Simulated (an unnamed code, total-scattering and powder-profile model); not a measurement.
# Cell from a noisy scan: Cr2Mo

Simulated profile: kinematic lines, pseudo-Voigt shape with a Gaussian part from the instrument and a Lorentzian part 0.9λ/(D cos θ) + 4ε tan θ from the sample; no absorption or asymmetry.

Set-up: Cu Kα1+Kα2 X-rays, λ = 1.5406 Å (Kα1); 5° to 120° in steps of 0.02°; instrument width H² = U tan²θ + V tan θ + W with U = 0.029, V = -0.00192, W = 0.0109 deg²; strongest peak 10000 counts, Poisson noise, background 2 % of it at low angle. The phase is pure Cr2Mo. A made-up structure: cell and coordinates come from a PBE relaxation of a made-up starting structure. Peaks picked from the smoothed scan:

| 2θ (°) | height | FWHM (°) |
| --- | --- | --- |
| 26.421 | 89.3 | 0.144 |
| 30.598 | 0.6 | 0.115 |
| 43.806 | 100.0 | 0.198 |
| 51.873 | 23.3 | 0.230 |
| 63.671 | 9.9 | 0.282 |
| 70.161 | 6.5 | 0.309 |
| 80.481 | 15.0 | 0.224 |
| 86.522 | 3.6 | 0.259 |
| 96.473 | 3.9 | 0.255 |
| 102.546 | 3.4 | 0.294 |
| 112.996 | 4.6 | 0.336 |
| 113.406 | 2.5 | 0.164 |
| 119.755 | 1.2 | 0.266 |

Picked widths are read at half the prominence, so those of peaks with close neighbours or at the end of the range are artefacts. Some picked peaks are Kα2 partners.

Q: What cell do the peaks give, and how far can it be trusted?

On cubic axes (1/d² = (h² + k² + l²)/a²) the peaks free of neighbours at other d are 26.421° = 111, 43.806° = 220, 51.873° = 311, 63.671° = 400, 70.161° = 331, 80.481° = 422, 86.522° = 511+333, 96.473° = 440, 102.546° = 531, 112.996° = 620. Least squares on the picked positions gives a = 5.8417 Å, r.m.s. 0.0120° in 2θ. The other picked peaks are weak, overlap or lie at the end of the range, and are left out of the fit. Where Kα1 and Kα2 aren't resolved the maximum lies above the Kα1 position, which biases the cell low.

The simulation used a = 5.8419 Å in Fm-3m, with microstrain 0.0002; 12 lines above 0.2 % of the strongest lie in the range and 13 maxima were picked. The fitted edges miss the true ones by up to 0.0002 Å.

All indices obey h, k, l all odd or all even, so the lattice is face-centred (F). The space group sets no further condition on zones or rows. Absences alone leave F23, Fm-3, F432, F-43m and Fm-3m; intensities must choose among them.

The run (unnamed code, cell relaxation, PBE, spin-polarised, Cr2Mo, 3 atoms, k-mesh 8×8×8, cutoff 420 eV) took 7.5 s on 4 threads of Arm Neoverse V1, shared host.

[A formula made up here can match a known compound.]
